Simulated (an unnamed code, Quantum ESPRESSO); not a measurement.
# V(110), 5 layers, one monolayer of In on top sites: vacuum level and surface dipole, part 2 of 10

Aim: the work function of each face of V(110), 5 layers, one monolayer of In on top sites, and how it moves with functional, pseudopotentials and boundary condition.

Quantum ESPRESSO 7.5; plane-wave DFT, PBE, GBRV ultrasoft pseudopotentials; geometry and cross-check by the unnamed code with PAW datasets.

So far. Step 2 (Geometry from the unnamed code): The relaxation lowers the energy by 4 meV an atom. Held were the atoms numbered 1, 2 and 3; the forces quoted are those on the free ones.

### 3. SCF with pw.x

A dipole correction (tefield, dipfield, eamp = 0) lets each face keep its own vacuum level; its ramp sits in the vacuum at emaxpos, and symmetry is switched off.

Level of this step: plane-wave DFT, PBE, GBRV ultrasoft pseudopotentials (Quantum ESPRESSO 7.5).

Input file scf.in:

```
&control
  prefix = 'scf'
  outdir = './out'
  pseudo_dir = './pseudo'
  calculation = 'scf'
  tprnfor = .true.
  tefield = .true.
  dipfield = .true.
/
&system
  ibrav = 0
  nat = 6
  ntyp = 2
  ecutwfc = 40
  ecutrho = 200
  occupations = 'smearing'
  smearing = 'mv'
  degauss = 0.02
  edir = 3
  emaxpos = 0.97
  eopreg = 0.04
  eamp = 0.0
/
&electrons
  conv_thr = 1e-07
  mixing_beta = 0.4
  electron_maxstep = 120
  mixing_mode = 'local-TF'
/
ATOMIC_SPECIES
  V   50.9415  v_pbe_v1.4.uspp.F.UPF
  In  114.8180  in_pbe_v1.4.uspp.F.UPF
CELL_PARAMETERS angstrom
  2.13546247920000 -1.51000000000000 0.00000000000000
  2.13546247920000 1.51000000000000 0.00000000000000
  0.00000000000000 0.00000000000000 27.54184991670000
ATOMIC_POSITIONS crystal
  V   0.000000000000 0.000000000000 0.301359568300
  V   0.500000000000 0.500000000000 0.378894755100
  V   0.000000000000 0.000000000000 0.456429941900
  V   0.500000000000 0.500000000000 0.532505866160
  V   -0.000000000000 -0.000000000000 0.606059845170
  In  -0.000000000000 -0.000000000000 0.713849370282
K_POINTS automatic
  12 12 1 0 0 0
```

Command:

```bash
OMP_NUM_THREADS=1 mpirun -n 4 pw.x -nk 4 -in scf.in > scf.out
```

What it wrote:

```text
Program PWSCF v.7.5 starts
[citation notice left out]

     Parallel version (MPI & OpenMP), running on       4 processor cores
     Number of MPI processes:                 4
     Threads/MPI process:                     1

     MPI processes distributed on     1 nodes
[...]
Current dimensions of program PWSCF are:
     Max number of different atomic species (ntypx) = 10
     Max number of k-points (npk) =  40000
     Max angular momentum in pseudopotentials (lmaxx) =  4
     Presently no symmetry can be used with electric field

     K-points division:     npool     =       4
     Subspace diagonalization in iterative solution of the eigenvalue problem:
     a serial algorithm will be used

     G-vector sticks info
     --------------------
     sticks:   dense  smooth     PW     G-vecs:    dense   smooth      PW
     Sum         367     283     99                57189    40719    8007

     Using Slab Decomposition

     bravais-lattice index     =            0
     lattice parameter (alat)  =       4.9424  a.u.
     unit-cell volume          =    1198.6395 (a.u.)^3
     number of atoms/cell      =            6
     number of atomic types    =            2
     number of electrons       =        78.00
     number of Kohn-Sham states=           47
     kinetic-energy cutoff     =      40.0000  Ry
     charge density cutoff     =     200.0000  Ry
     scf convergence threshold =      1.0E-07
     mixing beta               =       0.4000
     number of iterations used =            8  local-TF  mixing
     Exchange-correlation=  SLA  PW   PBX  PBC
                           (   1   4   3   4   0   0   0)

     celldm(1)=   4.942384  celldm(2)=   0.000000  celldm(3)=   0.000000
     celldm(4)=   0.000000  celldm(5)=   0.000000  celldm(6)=   0.000000

     crystal axes: (cart. coord. in units of alat)
               a(1) = (   0.816497  -0.577350   0.000000 )
               a(2) = (   0.816497   0.577350   0.000000 )
               a(3) = (   0.000000   0.000000  10.530659 )

     reciprocal axes: (cart. coord. in units 2 pi/alat)
               b(1) = (  0.612372 -0.866025  0.000000 )
               b(2) = (  0.612372  0.866025 -0.000000 )
               b(3) = ( -0.000000  0.000000  0.094961 )

     PseudoPot. # 1 for V  read from file:
     ./pseudo/v_pbe_v1.4.uspp.F.UPF
     Pseudo is Ultrasoft + core correction, Zval = 13.0
     Generated by new atomic code, or converted to UPF format
     Using radial grid of  853 points,  6 beta functions with:
                l(1) =   0
                l(2) =   0
                l(3) =   1
                l(4) =   1
                l(5) =   2
                l(6) =   2
     Q(r) pseudized with  8 coefficients,  rinner =    1.100   1.100   1.100
                                                       1.100   1.100

     PseudoPot. # 2 for In read from file:
     ./pseudo/in_pbe_v1.4.uspp.F.UPF
     Pseudo is Ultrasoft + core correction, Zval = 13.0
     Generated by new atomic code, or converted to UPF format
     Using radial grid of  889 points,  6 beta functions with:
                l(1) =   0
                l(2) =   0
                l(3) =   1
                l(4) =   1
                l(5) =   2
                l(6) =   2
     Q(r) pseudized with  6 coefficients,  rinner =    1.400   1.400   1.400
                                                       1.400   1.400

     atomic species   valence    mass     pseudopotential
     V                13.00    50.94150     V ( 1.00)
     In               13.00   114.81800     In( 1.00)

     No symmetry found

   Cartesian axes

     site n.     atom                  positions (alat units)
         1        V      tau(   1) = (   0.0000000   0.0000000   3.1735147  )
         2        V      tau(   2) = (   0.8164966   0.0000000   3.9900113  )
         3        V      tau(   3) = (   0.0000000   0.0000000   4.8065079  )
         4        V      tau(   4) = (   0.8164966   0.0000000   5.6076375  )
         5        V      tau(   5) = (   0.0000000   0.0000000   6.3822093  )
         6        In     tau(   6) = (   0.0000000   0.0000000   7.5173040  )

     number of k points=    74  Marzari-Vanderbilt smearing, width (Ry)=  0.0200
                       cart. coord. in units 2pi/alat
        k(    1) = (   0.0000000   0.0000000   0.0000000), wk =   0.0138889
        k(    2) = (   0.0510310   0.0721688   0.0000000), wk =   0.0277778
        k(    3) = (   0.1020621   0.1443376   0.0000000), wk =   0.0277778
        k(    4) = (   0.1530931   0.2165064   0.0000000), wk =   0.0277778
        k(    5) = (   0.2041241   0.2886751   0.0000000), wk =   0.0277778
        k(    6) = (   0.2551552   0.3608439   0.0000000), wk =   0.0277778
        k(    7) = (  -0.3061862  -0.4330127   0.0000000), wk =   0.0138889
        k(    8) = (   0.0510310  -0.0721688   0.0000000), wk =   0.0277778
        k(    9) = (   0.1020621  -0.0000000   0.0000000), wk =   0.0277778
        k(   10) = (   0.1530931   0.0721688   0.0000000), wk =   0.0277778
[...]
k(   74) = (  -0.6123724   0.0000000   0.0000000), wk =   0.0138889

     Dense  grid:    57189 G-vectors     FFT dimensions: (  24,  24, 240)

     Smooth grid:    40719 G-vectors     FFT dimensions: (  20,  20, 216)

     Check: negative core charge=   -0.000003

     Initial potential from superposition of free atoms

     starting charge      76.4939, renormalised to      78.0000

     negative rho (up, down):  6.183E-03 0.000E+00

     Adding external electric field

     Computed dipole along edir(3) :
        Dipole               17.1545 Ry au,         43.6024 Debye
        Dipole field          0.1798 Ry au,

        Potential amp.      -17.9718 Ry
        Total length         49.9647 bohr

     Starting wfcs are   59 randomized atomic wfcs

     Self-consistent Calculation

     iteration #  1     ecut=    40.00 Ry     beta= 0.40
     Davidson diagonalization with overlap
     c_bands:  5 eigenvalues not converged
     c_bands:  5 eigenvalues not converged
     c_bands:  5 eigenvalues not converged
     ethr =  1.00E-02,  avg # of iterations = 28.2

     negative rho (up, down):  3.828E+00 0.000E+00

     Adding external electric field

     Computed dipole along edir(3) :
        Dipole             -103.8741 Ry au,       -264.0216 Debye
[...]
Dipole                0.0864 Ry au,          0.2197 Debye
[...]
total energy              =    -858.65929479 Ry
     estimated scf accuracy    <       0.00035177 Ry

     iteration # 79     ecut=    40.00 Ry     beta= 0.40
[...]
negative rho (up, down):  8.594E-03 0.000E+00

[...]
Dipole                0.0863 Ry au,          0.2193 Debye
[...]
total energy              =    -858.65929987 Ry
     estimated scf accuracy    <       0.00065804 Ry

     iteration # 80     ecut=    40.00 Ry     beta= 0.40
[...]
negative rho (up, down):  8.622E-03 0.000E+00

[...]
Dipole                0.0865 Ry au,          0.2200 Debye
[...]
total energy              =    -858.65930517 Ry
     estimated scf accuracy    <       0.00001114 Ry

     iteration # 81     ecut=    40.00 Ry     beta= 0.40
[...]
negative rho (up, down):  8.624E-03 0.000E+00

[...]
Dipole                0.0865 Ry au,          0.2198 Debye
[...]
total energy              =    -858.65930814 Ry
     estimated scf accuracy    <       0.00000638 Ry

     iteration # 82     ecut=    40.00 Ry     beta= 0.40
[...]
negative rho (up, down):  8.633E-03 0.000E+00

[...]
Dipole                0.0868 Ry au,          0.2206 Debye
[...]
total energy              =    -858.65930911 Ry
     estimated scf accuracy    <       0.00000303 Ry

     iteration # 83     ecut=    40.00 Ry     beta= 0.40
[...]
negative rho (up, down):  8.648E-03 0.000E+00

[...]
Dipole                0.0870 Ry au,          0.2211 Debye
[...]
total energy              =    -858.65930920 Ry
     estimated scf accuracy    <       0.00000159 Ry

     iteration # 84     ecut=    40.00 Ry     beta= 0.40
[...]
negative rho (up, down):  8.648E-03 0.000E+00

[...]
Dipole                0.0870 Ry au,          0.2211 Debye
[...]
total energy              =    -858.65930922 Ry
     estimated scf accuracy    <       0.00000083 Ry

     iteration # 85     ecut=    40.00 Ry     beta= 0.40
[...]
negative rho (up, down):  8.660E-03 0.000E+00

[...]
Dipole                0.0853 Ry au,          0.2168 Debye
[...]
End of self-consistent calculation

          k = 0.0000 0.0000 0.0000 (  5049 PWs)   bands (ev):

   -57.9599 -57.9242 -57.7841 -57.7154 -57.6288 -32.0714 -31.9718 -31.7224
   -31.5296 -31.4845 -31.4542 -31.3461 -31.3151 -31.3057 -31.2548 -31.2069
   -31.2039 -31.1490 -31.1364 -31.1233 -10.4777 -10.2802  -9.1682  -9.0187
    -8.8796  -4.4988  -0.3636   0.3502   1.3194   2.1810   2.7269   3.0478
     4.8218   5.0439   5.4471   5.6428   5.8807   6.1447   6.2496   6.2545
     6.3831   6.3876   6.9297   6.9794   7.8385   7.8702   7.8927

          k = 0.0510 0.0722 0.0000 (  5057 PWs)   bands (ev):

   -57.9527 -57.9173 -57.7771 -57.7097 -57.6253 -32.0582 -31.9631 -31.7312
   -31.5592 -31.5074 -31.4568 -31.3526 -31.3376 -31.3267 -31.2884 -31.2263
   -31.1919 -31.1762 -31.1537 -31.1379 -10.4490 -10.2020  -9.1698  -9.0611
    -8.9073  -4.3377  -0.1609   0.5455   1.5092   2.3652   2.8998   3.2169
     4.8426   5.0576   5.4520   5.6091   5.8826   5.9912   6.0600   6.2178
     6.3666   6.4357   6.6633   7.0464   7.7218   7.8029   7.8830

          k = 0.1021 0.1443 0.0000 (  5074 PWs)   bands (ev):

   -57.9332 -57.8984 -57.7579 -57.6940 -57.6161 -32.0242 -31.9393 -31.7648
   -31.6469 -31.5728 -31.4982 -31.4103 -31.3859 -31.3556 -31.3532 -31.2680
   -31.2453 -31.2011 -31.1758 -31.1458 -10.4392  -9.9347  -9.2141  -9.1594
    -8.9393  -3.8358   0.4170   1.0912   2.0260   2.8571   3.3673   3.6664
     4.8559   5.0317   5.4208   5.4713   5.6520   5.7581   5.9152   5.9615
     6.0364   6.3594   6.7153   7.2803   7.7013   7.7653   7.8090

          k = 0.1531 0.2165 0.0000 (  5048 PWs)   bands (ev):

   -57.9064 -57.8725 -57.7313 -57.6714 -57.6049 -31.9903 -31.9089 -31.8411
   -31.7707 -31.6791 -31.5963 -31.5210 -31.4480 -31.3975 -31.3817 -31.3252
   -31.2709 -31.2342 -31.1721 -31.1496 -10.4772  -9.5638  -9.4346  -9.1027
    -8.9570  -2.9460   1.2727   1.8481   2.6693   3.4094   3.9305   4.1974
     4.8200   4.9335   5.2661   5.4470   5.4936   5.5182   5.5829   5.7131
     5.8014   6.2505   7.2426   7.7350   7.7578   7.8764   7.9637

          k = 0.2041 0.2887 0.0000 (  5096 PWs)   bands (ev):

   -57.8794 -57.8463 -57.7044 -57.6461 -57.5966 -31.9944 -31.9507 -31.9218
   -31.8833 -31.7464 -31.7227 -31.6117 -31.4965 -31.4312 -31.4018 -31.3494
   -31.2965 -31.2466 -31.1689 -31.1526 -10.5433  -9.6471  -9.2719  -8.9693
    -8.9470  -1.6235   2.2144   2.5290   3.0477   3.5909   4.1070   4.6263
     4.9356   4.9415   5.1169   5.1985   5.3397   5.4562   5.7524   5.7633
     6.0515   6.5227   7.7641   7.8411   7.9386   8.0973   8.1110

          k = 0.2552 0.3608 0.0000 (  5107 PWs)   bands (ev):

   -57.8595 -57.8270 -57.6847 -57.6226 -57.5954 -32.0599 -32.0184 -32.0029
   -31.9465 -31.8384 -31.7143 -31.6462 -31.5162 -31.4589 -31.4178 -31.3622
   -31.3203 -31.2473 -31.1654 -31.1559 -10.6033  -9.7961  -9.1504  -8.9770
    -8.7354   0.1251   2.8286   2.9072   3.1382   3.5016   3.9625   4.7538
     4.8426   4.8901   4.9374   4.9960   5.1212   5.4968   5.7725   6.1252
     6.4578   6.9170   7.4436   7.8529   7.9896   8.1841   8.1917

[...]
the Fermi energy is     5.9444 ev

!    total energy              =    -858.65930916 Ry
     estimated scf accuracy    <       0.00000007 Ry
     smearing contrib. (-TS)   =       0.00177008 Ry
     internal energy E=F+TS    =    -858.66107924 Ry

     The total energy is F=E-TS. E is the sum of the following terms:
     one-electron contribution =   -8106.54962352 Ry
     hartree contribution      =    4067.06497364 Ry
     xc contribution           =    -135.95070080 Ry
     ewald contribution        =    3316.77419516 Ry
     electric field correction =       0.00007629 Ry

     convergence has been achieved in  85 iterations

     negative rho (up, down):  8.660E-03 0.000E+00

     Forces acting on atoms (cartesian axes, Ry/au):

     atom    1 type  1   force =    -0.00000009    0.00000022    0.02317195
     atom    2 type  1   force =    -0.00000017    0.00000001   -0.01422546
     atom    3 type  1   force =    -0.00000016   -0.00000026   -0.00733011
     atom    4 type  1   force =     0.00000017   -0.00000029   -0.00041323
     atom    5 type  1   force =     0.00000016    0.00000005   -0.00116913
     atom    6 type  2   force =     0.00000009    0.00000027   -0.00003402

     Total force =     0.028188     Total SCF correction =     0.002461

[...]
=------------------------------------------------------------------------------=
   JOB DONE.
=------------------------------------------------------------------------------=
[key lines of the parts left out:]
Dipole field          0.0009 Ry au,
```

Numbers from this step:

| Quantity | Value |
| --- | --- |
| free energy | -11682.6551 eV |
| Fermi energy | 5.944 eV |
| dipole along the normal | 0.04514 e·Å |

The run needed 85 iterations to bring the estimated error under 1e-07 Ry; the largest force on any atom, held or free, is 0.60 eV/Å.

### 4. Electrostatic potential

plot_num = 11 writes the bare and Hartree potential. It leaves out exchange and correlation, which fade slowly, so it flattens close to the surface.

Input file pot.in:

```
&inputpp
  prefix = 'scf'
  outdir = './out'
  filplot = 'pot.dat'
  plot_num = 11
/
```

Command:

```bash
OMP_NUM_THREADS=1 mpirun -n 4 pp.x -in pot.in > pot.out
```

What it wrote:

```text
[banner, memory and clock lines left out]
Program POST-PROC v.7.5 starts

          URL

     ./out/scf.save/

     IMPORTANT: XC functional enforced from input :
     Exchange-correlation= PBE
                           (   1   4   3   4   0   0   0)
     Any further DFT definition will be discarded
     Please, verify this is what you really want

     Check: negative core charge=   -0.000003

     negative rho (up, down):  8.660E-03 0.000E+00

     Adding external electric field

     Computed dipole along edir(3) :
        Dipole                0.0853 Ry au,          0.2168 Debye
        Dipole field          0.0009 Ry au,

        Potential amp.       -0.0894 Ry
        Total length         49.9647 bohr

     Calling punch_plot, plot_num =  11

     Adding external electric field

     Computed dipole along edir(3) :
        Dipole                0.0853 Ry au,          0.2168 Debye
        Dipole field          0.0009 Ry au,

        Potential amp.       -0.0894 Ry
        Total length         49.9647 bohr

     Writing data to file  pot.dat
     Message from routine chdens:
     namelist plot not found or invalid, exiting
```

This step gave:

| Item | Value |
| --- | --- |
| work function of the upper face | 3.536 eV |
| slope of the potential above | 3.54e-4 eV/Å |
| upper vacuum line continued to the top atoms, over the Fermi level | 3.534 eV |
| work function of the lower face | 4.802 eV |
| slope of the potential below | -4.77e-4 eV/Å |
| lower vacuum line continued to the bottom atoms, over the Fermi level | 4.799 eV |

The potential energy, planar mean oscillates, so the rows of the table below give means over windows of 2.12 Å about each position, cut where the curve ends. Its maxima inside the range that stand out by 2 % of the span (Å: eV): 9.4: -1.05, 11.5: -1.01, 13.7: -1.35, 15.7: -2.03, 18.1: 1.54. Its minima: 8.3: -20.8, 10.4: -20.7, 12.6: -20.4, 14.7: -20.7, 16.8: -20.6, 19.6: -25.1.

Electrostatic potential energy of an electron, with the sawtooth; zero at the Fermi level. The potential energy, planar mean by z; means over each step:

| z (Å) | potential energy, planar mean (eV) |
| --- | --- |
| 1.06 | 4.78 |
| 3.18 | 4.80 |
| 5.30 | 4.67 |
| 7.42 | -5.71 |
| 9.54 | -9.94 |
| 11.66 | -9.89 |
| 13.78 | -10.3 |
| 15.90 | -11.1 |
| 18.02 | -4.00 |
| 20.14 | -12.9 |
| 22.26 | 3.26 |
| 24.38 | 3.53 |
| 26.50 | 3.68 |

Electrostatic potential energy in the ca plane at fractional y = 0.000, with atoms of V and In within 0.2 Å of it. With pseudopotentials it is smooth inside the atoms' cores, unlike the true potential.

Ten even steps from '0' (-75 eV) to '9' (4 eV), each cell a mean:
```
99998500279999996201589862014799999999999999
99999743589999998534799974335899999999999999
99999988899999999888999987678999999999999999
99999999999999999999999998889999999999999999
99999988899999999888999998778999999999999999
99999865799999998756899986456899999999999999
99998510379999997202689863114799999999999999
99998400179999996100589852003799999999999999
```
Columns run along c (16.0 Å, from fractional 0.37 to 0.95 of the cell; values clipped at the 3rd and 97th percentile), rows up along a (2.6 Å). Atoms in or near the plane, at fractional coordinates: V at (0.46, 0.00), V at (0.61, 0.00), In at (0.71, 0.00).

The vacuum is flat to 0.5 meV/Å, so its level is well defined. Inside the slab the curve depends on the local part of the pseudopotentials; only the vacuum level has a meaning of its own.

### 5. Macroscopic average

A running mean over one period damps the atomic wiggles and leaves the mean of this pseudopotential's potential.

Input file avg.in:

```
1
pot.dat
1.0
516
3
4.0354392351
```

Command:

```bash
OMP_NUM_THREADS=1 average.x < avg.in > avg.out
```

What it wrote:

```text
[banner, memory and clock lines left out]
Program AVERAGE v.7.5 starts

          URL

     Reading header from file  pot.dat
     Reading data from file  pot.dat
     Output written to file avg.dat

[...]
```

Numbers from this step:

- average.x's running mean inside the slab, on the run's own zero: -4.020 eV
- mean potential by an exact Fourier window inside the slab, on the run's own zero: -4.020 eV

The potential energy (planar mean) oscillates, so the rows of the table below give means over windows of 2.14 Å about each position, cut where the curve ends. Its maxima inside the range that stand out by 2 % of the span (Å: eV): 9.4: -1.02, 11.5: -1.01, 13.7: -1.36, 15.7: -1.98, 18.1: 1.53. Its minima: 8.3: -20.9, 10.5: -20.6, 12.6: -20.5, 14.7: -20.7, 16.7: -20.7, 19.6: -25.1.

Electrostatic potential energy of an electron, with the sawtooth; zero at the Fermi level; window 2.1355 Å. The potential energy by z; means over each step:

| z (Å) | planar mean (eV) | running mean (eV) |
| --- | --- | --- |
| 1.07 | 4.78 | 4.70 |
| 3.21 | 4.80 | 4.80 |
| 5.35 | 4.65 | 4.46 |
| 7.49 | -6.45 | -5.09 |
| 9.63 | -10.0 | -10.0 |
| 11.77 | -9.96 | -9.97 |
| 13.91 | -10.3 | -10.2 |
| 16.05 | -11.0 | -10.7 |
| 18.19 | -4.18 | -7.40 |
| 20.33 | -11.2 | -9.26 |
| 22.47 | 3.37 | 3.08 |
| 24.61 | 3.54 | 3.53 |
| 26.75 | 3.73 | 3.83 |

Where the running mean is not flat inside, average.x's window, rounded to the grid, doesn't match the spacings there.

(Continued in part 3 of 10.)

[Logs are printed without paths, hosts, clocks, repeated set-up lines and the standing remarks that a program may print on its own settings, such as how far it seeks lower states.]

[Hosts, paths, dates, database ids (printed as entryN), source tags and the programs' standing remarks are cut or masked in the printed files.]

[Maps of the electrostatic potential energy from the unnamed code leave out the sawtooth potential of an applied field or a dipole correction, so their vacuum need not be flat; planar profiles and work functions include it.]
